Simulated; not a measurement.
# Stretching the linear La chain, moments started antiparallel, part 2 of 3

Wanted: energy, moment and open channels of the linear La chain, moments started antiparallel from 12 % compression to 30 % stretch.

DFT PBE, plane waves, PAW; relaxation of a chain's period (the session's first sound run).

So far. Step 2 (Relaxation of atoms and period): The cell's length comes to 5.928 Å with no moment. The two atoms stand evenly on a line, so the true period is half of it. That is -25 % against the start, more than a small adjustment.

**3. The chain at a fixed length, period over the relaxed period 0.88, k-mesh 1×1×16**

This step: DFT PBE, plane waves, PAW; channels and complex bands of a perfect chain.

The period is set to 0.88 times the relaxed one: shorter bonds widen the bands.

The cell differs from the one that the last finished run ended in (c 5.928 → 5.216 Å).

input.yaml

```yaml
crystal:
  lattice:
    - [7.5, 0.0, 0.0]
    - [0.0, 7.5, 0.0]
    - [0.0, 0.0, 5.2164258852]
  atoms:
    - { symbol: La, position: [0.5, 0.5, 0.0], spin: 1.0 }
    - { symbol: La, position: [0.5, 0.5, 0.5], spin: -1.0 }
magnetization:
  spin_polarized: true
kpoints:
  mp_grid: { grid: [1, 1, 16] }
scf:
  occupations: { method: fermi_dirac, width: 0.05 }
hamiltonian:
  xc: pbe
output:
  transmission:
    e_range: [-2, 2]
    de: 0.035
    kmesh: [1, 1]
    reduced_basis: true
    leads: [[0, 0]]
  stress: true
```

Command:

```console
$ dft run input.yaml --threads 4 --pin off --max-ram 8192MiB --backend cpu --events-out ev --progress --plain --runs-dir out
```

Numbers of over 12 decimals in the logs are rounded to 6 here.

What it wrote:

```text
[...]
Crystal: 2 atoms, lattice volume = 293.424 Å³
Basis set: ecut = 420 eV, 5745 PW (Γ)
Bands: 16, of which v1, the nominal top of the filled ones, is band 11 counted from 1 (10 counted from 0)
Symmetry: 16 space group operations
[...]
k-points: 9 of 16
[...]
Starting moments: Σ|m| = 2 μB on 2 of 2 sites
[...]
SCF iter   1: F=—  HF=-12497.441981 eV  |F-HF|=—  |Δ(HF+E_count)|=         —  Δρ=2.53e-2 (↑2.53e-2 ↓2.53e-2)  dr2=2.26e1  dr2_m=6.87e-2  M=0.000 μB ∫|m|=0.506 μB  β_m=0.30  ethr=3.10e-3  ⟨swp⟩=6.0  Hψ=776  notcnv=0
[...]
SCF iter  12: F=-12495.313328 eV  HF=-12495.313328 eV  |F-HF|=5.28e-11  |Δ(HF+E_count)|=   1.02e-9  Δρ=5.71e-8 (↑5.71e-8 ↓5.69e-8)  dr2=1.74e-11  dr2_m=4.95e-12  M=0.000 μB ∫|m|=0.000 μB  ethr=2.64e-12  ⟨swp⟩=3.0  Hψ=697  notcnv=0
SCF 1 converged in 12 iterations: F = -12495.313328 eV  dr2 = 1.74e-11
[...]
transmission: 14 of 84 steps passed
transmission: 21 of 84 steps passed
[...]
transmission: 84 of 84 steps passed
SCF converged after 12 iterations
Magnetization: 0.0000 μB (11.0000 up, 11.0000 down)
Absolute magnetization: 0.0000 μB (∫|ρ↑−ρ↓|, with the PAW one-centre terms)
[...]
Per-site moments (μB) at R_I (Å): [(-6.144947681311137e-8, 1.075888), (6.144947681311137e-8, 1.075888)]
Free energy (F): -12495.313328 eV
[...]
Internal energy: -12495.261057 eV  (E = F + TS)
E sigma→0 (E₀):  -12495.287192 eV
Entropy (-TS):   -0.052271 eV (-26.135 meV/atom)
Fermi energy:    0.526086 eV
[...]
--- Stress (GPa, compression-positive) ---
       -0.748769       0.000000       0.000000
        0.000000      -0.748769       0.000000
        0.000000       0.000000       6.052816
  P = ⅓ Tr σ = 1.5184 GPa (15.184 kbar)
--- Band table (eV; the first three rows and the last of 18) ---
  k-point 0 ↑: bands = [... 7 lower, -11.9106, -1.2037, -1.2037, -0.7115, 0.5246, 0.5821, 0.8191, 1.5286, ... 1 higher]
  k-point 1 ↑: bands = [... 7 lower, -12.0320, -1.1608, -1.1608, -0.6835, 0.5399, 0.6917, 0.8326, 1.5158, ... 1 higher]
  k-point 2 ↑: bands = [... 7 lower, -12.3777, -1.0342, -1.0342, -0.6080, 0.5853, 0.8725, 0.9970, 1.4751, ... 1 higher]
  k-point 8 ↓: bands = [... 7 lower, -16.2840, 0.4470, 0.4470, 0.8178, 0.8178, 0.8178, 0.8178, 1.3645, ... 1 higher]
--- Transmission ---
  basis      : 497 plane waves across, 7 finite elements along
  points     : 1, standing for a mesh of 1 x 1
  filling    : by the input's occupations and mesh, since the crystals that have channels conduct as metals do. If one of these is a semiconductor, that mesh has misplaced its level
  energies   : 115 from -2.000000 to 1.990000 eV about the Fermi level, 0.035000 eV apart; the leads are filled to 0.000000 eV, and channels, transmission and decay are at -0.005000 eV
  crystal 0  : La2, at the sites [0, 0], period 5.2164 Å: whole cells are its period
    offset         : up to 0.0000 Å between an atom of the period and one for which it stands
    filled         : 21.6 meV under the level at which it is neutral
    channels       : 3.000000e0 up, 3.000000e0 down
    conductance    : 4.9837e14 S/m² at 300 K; may be off by some 0.0 % by where its bands' edges are placed, 8.4 % from the distance to neutral
```

It took 51 s on 4 threads of Arm Neoverse V2, shared host; peak memory 0.77 GiB.

The column dr2 measures how far the density is from self-consistency, as an energy; F and HF (Harris–Foulkes) agree once it is small.

This step gave:

| Property | Result |
| --- | --- |
| energy at zero smearing | -12495.2872 eV |
| channels at the energy nearest the Fermi level, spin up | 3 |
| channels at the energy nearest the Fermi level, spin down | 3 |
| conductance of the lead as this run defines it | 3.618 G₀ |
| band gap | 0 eV |

Open channels of the lead against energy, zero at the Fermi level:

| energy (eV) | spin up | spin down |
| --- | --- | --- |
| -1.790 | 0 | 0 |
| -1.615 | 2 | 2 |
| -1.405 | 2 | 2 |
| -1.195 | 3 | 3 |
| -0.985 | 3 | 3 |
| -0.810 | 3 | 3 |
| -0.600 | 3 | 3 |
| -0.390 | 3 | 3 |
| -0.215 | 3 | 3 |
| -0.005 | 3 | 3 |
| 0.205 | 5 | 5 |
| 0.415 | 6 | 6 |
| 0.590 | 6 | 6 |
| 0.800 | 6 | 6 |
| 1.010 | 5 | 5 |
| 1.185 | 5 | 5 |
| 1.395 | 3 | 3 |
| 1.605 | 1 | 1 |
| 1.815 | 3 | 3 |

At the computed energy nearest the Fermi level there are 3 spin-up and 3 spin-down channels, and the thermal average gives 3.62 G₀.

**4. At a set period, period over the relaxed period 0.92, k-mesh 1×1×15**

The period is set to 0.92 times the relaxed one: shorter bonds widen the bands.

The cell differs from the one that the last finished run ended in (c 5.216 → 5.454 Å).

input.yaml, as its differences from that of step 3:

```diff
@@ -4,3 +4,3 @@
     - [0.0, 7.5, 0.0]
-    - [0.0, 0.0, 5.2164258852]
+    - [0.0, 0.0, 5.4535361527]
   atoms:
@@ -11,3 +11,3 @@
 kpoints:
-  mp_grid: { grid: [1, 1, 16] }
+  mp_grid: { grid: [1, 1, 15] }
 scf:
```

What it wrote:

```text
[...]
Crystal: 2 atoms, lattice volume = 306.761 Å³
Basis set: ecut = 420 eV, 6003 PW (Γ)
Bands: 16, of which v1, the nominal top of the filled ones, is band 11 counted from 1 (10 counted from 0)
Symmetry: 16 space group operations
[...]
k-points: 8 of 15
[...]
Starting moments: Σ|m| = 2 μB on 2 of 2 sites
[...]
--- Transmission ---
  basis      : 497 plane waves across, 7 finite elements along
  points     : 1, standing for a mesh of 1 x 1
[...]
crystal 0  : La2, at the sites [0, 0], period 5.4535 Å: whole cells are its period
[...]
filled         : 6.2 meV over the level at which it is neutral
    channels       : 4.000000e0 up, 4.000000e0 down
[...]
[key lines of the parts left out:]
SCF converged after 13 iterations
Magnetization: 0.0000 μB (11.0000 up, 11.0000 down)
Free energy (F): -12495.733938 eV
Fermi energy:    0.388040 eV
P = ⅓ Tr σ = 0.7445 GPa (7.445 kbar)
```

The job ended after 51 s (4 threads; peak memory 0.74 GiB; 3 min of CPU time).

At the computed energy nearest the Fermi level there are 4 spin-up and 4 spin-down channels, and the thermal average gives 4.02 G₀.

For the conductance of the lead as this run defines it, step 3 gave 3.62 G₀; this run, with period over the relaxed period 0.92 and k-mesh 1×1×15, gives 4.02 G₀ (+11 %).

**5. At a set period, period over the relaxed period 0.96, k-mesh 1×1×15**

The period is set to 0.96 times the relaxed one: shorter bonds widen the bands.

The cell differs from the one that the last finished run ended in (c 5.454 → 5.691 Å).

input.yaml, as its differences from that of step 4:

```diff
@@ -4,3 +4,3 @@
     - [0.0, 7.5, 0.0]
-    - [0.0, 0.0, 5.4535361527]
+    - [0.0, 0.0, 5.6906464202]
   atoms:
```

What it wrote:

```text
[...]
Crystal: 2 atoms, lattice volume = 320.099 Å³
Basis set: ecut = 420 eV, 6251 PW (Γ)
Bands: 16, of which v1, the nominal top of the filled ones, is band 11 counted from 1 (10 counted from 0)
Symmetry: 16 space group operations
[...]
k-points: 8 of 15
[...]
Starting moments: Σ|m| = 2 μB on 2 of 2 sites
[...]
--- Transmission ---
  basis      : 497 plane waves across, 8 finite elements along
  points     : 1, standing for a mesh of 1 x 1
[...]
crystal 0  : La2, at the sites [0, 0], period 5.6906 Å: whole cells are its period
[...]
filled         : 7.3 meV under the level at which it is neutral
    channels       : 4.000000e0 up, 4.000000e0 down
[...]
[key lines of the parts left out:]
SCF converged after 14 iterations
Magnetization: 0.0000 μB (11.0000 up, 11.0000 down)
Free energy (F): -12495.953665 eV
Fermi energy:    0.234441 eV
P = ⅓ Tr σ = 0.0092 GPa (0.092 kbar)
```

Elapsed: 43 s, on 4 threads; peak memory 0.71 GiB.

At the computed energy nearest the Fermi level there are 4 spin-up and 4 spin-down channels, and the thermal average gives 4.00 G₀.

**6. At a set period, period over the relaxed period 1, k-mesh 1×1×14**

The period is set to 1.0 times the relaxed one, as the point of reference.

input.yaml, as its differences from that of step 5:

```diff
@@ -4,3 +4,3 @@
     - [0.0, 7.5, 0.0]
-    - [0.0, 0.0, 5.6906464202]
+    - [0.0, 0.0, 5.9277566877]
   atoms:
@@ -11,3 +11,3 @@
 kpoints:
-  mp_grid: { grid: [1, 1, 15] }
+  mp_grid: { grid: [1, 1, 14] }
 scf:
```

What it wrote:

```text
[...]
Crystal: 2 atoms, lattice volume = 333.436 Å³
Basis set: ecut = 420 eV, 6523 PW (Γ)
Bands: 16, of which v1, the nominal top of the filled ones, is band 11 counted from 1 (10 counted from 0)
Symmetry: 16 space group operations
[...]
k-points: 8 of 14
[...]
Starting moments: Σ|m| = 2 μB on 2 of 2 sites
[...]
--- Transmission ---
  basis      : 497 plane waves across, 8 finite elements along
  points     : 1, standing for a mesh of 1 x 1
[...]
crystal 0  : La2, at the sites [0, 0], period 5.9278 Å: whole cells are its period
[...]
filled         : 12.5 meV over the level at which it is neutral
    channels       : 4.000000e0 up, 4.000000e0 down
[...]
[key lines of the parts left out:]
SCF converged after 14 iterations
Magnetization: 0.0000 μB (11.0000 up, 11.0000 down)
Free energy (F): -12496.005018 eV
Fermi energy:    0.141425 eV
P = ⅓ Tr σ = -0.4671 GPa (-4.671 kbar)
```

Run time: 44 s. Hardware: 4 threads; peak memory 0.7 GiB; 2.6 min of CPU time.

At the computed energy nearest the Fermi level there are 4 spin-up and 4 spin-down channels, and the thermal average gives 4.00 G₀.

For the conductance of the lead as this run defines it, step 3 gave 3.62 G₀; this run, with period over the relaxed period 1 and k-mesh 1×1×14, gives 4.00 G₀ (+11 %).

**7. The chain at a fixed length, period over the relaxed period 1.04, k-mesh 1×1×13**

The period is set to 1.04 times the relaxed one: longer bonds narrow the bands.

The cell differs from the one that the last finished run ended in (c 5.928 → 6.165 Å).

input.yaml, as its differences from that of step 6:

```diff
@@ -4,3 +4,3 @@
     - [0.0, 7.5, 0.0]
-    - [0.0, 0.0, 5.9277566877]
+    - [0.0, 0.0, 6.1648669553]
   atoms:
@@ -11,3 +11,3 @@
 kpoints:
-  mp_grid: { grid: [1, 1, 14] }
+  mp_grid: { grid: [1, 1, 13] }
 scf:
```

What it wrote:

```text
[...]
Crystal: 2 atoms, lattice volume = 346.774 Å³
Basis set: ecut = 420 eV, 6757 PW (Γ)
Bands: 16, of which v1, the nominal top of the filled ones, is band 11 counted from 1 (10 counted from 0)
Symmetry: 16 space group operations
[...]
k-points: 7 of 13
[...]
Starting moments: Σ|m| = 2 μB on 2 of 2 sites
[...]
--- Transmission ---
  basis      : 497 plane waves across, 8 finite elements along
  points     : 1, standing for a mesh of 1 x 1
[...]
crystal 0  : La2, at the sites [0, 0], period 6.1649 Å: whole cells are its period
[...]
filled         : 6.5 meV under the level at which it is neutral
    channels       : 4.000000e0 up, 4.000000e0 down
[...]
[key lines of the parts left out:]
SCF converged after 16 iterations
Magnetization: 0.0000 μB (11.0000 up, 11.0000 down)
Free energy (F): -12495.951430 eV
Fermi energy:    0.037086 eV
P = ⅓ Tr σ = -0.8007 GPa (-8.007 kbar)
```

It took 43 s on 4 threads; peak memory 0.7 GiB.

At the computed energy nearest the Fermi level there are 4 spin-up and 4 spin-down channels, and the thermal average gives 4.00 G₀. The change of length costs 0.057 eV a cell and leaves no moment.

Between step 3 and this run (period over the relaxed period 1.04 and k-mesh 1×1×13) the value for the conductance of the lead as this run defines it moves from 3.62 G₀ to 4.00 G₀ (+11 %).

**8. The chain at a fixed length, period over the relaxed period 1.08, k-mesh 1×1×13**

The period is set to 1.08 times the relaxed one: longer bonds narrow the bands.

The cell differs from the one that the last finished run ended in (c 6.165 → 6.402 Å).

input.yaml, as its differences from that of step 7:

```diff
@@ -4,3 +4,3 @@
     - [0.0, 7.5, 0.0]
-    - [0.0, 0.0, 6.1648669553]
+    - [0.0, 0.0, 6.4019772228]
   atoms:
```

What it wrote:

```text
[...]
Crystal: 2 atoms, lattice volume = 360.111 Å³
Basis set: ecut = 420 eV, 7037 PW (Γ)
Bands: 16, of which v1, the nominal top of the filled ones, is band 11 counted from 1 (10 counted from 0)
Symmetry: 16 space group operations
[...]
k-points: 7 of 13
[...]
Starting moments: Σ|m| = 2 μB on 2 of 2 sites
[...]
--- Transmission ---
  basis      : 497 plane waves across, 8 finite elements along
  points     : 1, standing for a mesh of 1 x 1
[...]
crystal 0  : La2, at the sites [0, 0], period 6.4020 Å: whole cells are its period
[...]
filled         : 2.2 meV under the level at which it is neutral
    channels       : 4.000000e0 up, 4.000000e0 down
[...]
[key lines of the parts left out:]
SCF converged after 14 iterations
Magnetization: 0.0000 μB (11.0000 up, 11.0000 down)
Free energy (F): -12495.828283 eV
Fermi energy:    -0.032783 eV
P = ⅓ Tr σ = -1.0173 GPa (-10.173 kbar)
```

It took 43 s on 4 threads; peak memory 0.69 GiB; 2.6 min of CPU time.

At the computed energy nearest the Fermi level there are 4 spin-up and 4 spin-down channels, and the thermal average gives 4.00 G₀. The change of length costs 0.181 eV a cell and leaves no moment.

**9. At a set period, period over the relaxed period 1.13, k-mesh 1×1×12**

The period is set to 1.13 times the relaxed one: longer bonds narrow the bands.

The cell differs from the one that the last finished run ended in (c 6.402 → 6.698 Å).

input.yaml, as its differences from that of step 8:

```diff
@@ -4,3 +4,3 @@
     - [0.0, 7.5, 0.0]
-    - [0.0, 0.0, 6.4019772228]
+    - [0.0, 0.0, 6.6983650572]
   atoms:
@@ -11,3 +11,3 @@
 kpoints:
-  mp_grid: { grid: [1, 1, 13] }
+  mp_grid: { grid: [1, 1, 12] }
 scf:
```

What it wrote:

```text
[...]
Crystal: 2 atoms, lattice volume = 376.783 Å³
Basis set: ecut = 420 eV, 7383 PW (Γ)
Bands: 16, of which v1, the nominal top of the filled ones, is band 11 counted from 1 (10 counted from 0)
Symmetry: 16 space group operations
[...]
k-points: 7 of 12
[...]
Starting moments: Σ|m| = 2 μB on 2 of 2 sites
[...]
--- Transmission ---
  basis      : 497 plane waves across, 9 finite elements along
  points     : 1, standing for a mesh of 1 x 1
[...]
crystal 0  : La2, at the sites [0, 0], period 6.6984 Å: whole cells are its period
[...]
filled         : 2.4 meV under the level at which it is neutral
    channels       : 4.000000e0 up, 4.000000e0 down
[...]
[key lines of the parts left out:]
SCF converged after 15 iterations
Magnetization: 0.0001 μB (11.0000 up, 11.0000 down)
Free energy (F): -12495.608223 eV
Fermi energy:    -0.112697 eV
P = ⅓ Tr σ = -1.1722 GPa (-11.722 kbar)
```

It took 57 s on 4 threads; peak memory 0.76 GiB.

(Continued in part 3 of 3.)

[Logs are printed without paths, hosts, clocks, repeated set-up lines and the standing remarks that a program may print on its own settings, such as how far it seeks lower states.]

[Hosts, paths, dates, database ids (printed as entryN), source tags and the programs' standing remarks are cut or masked in the printed files.]
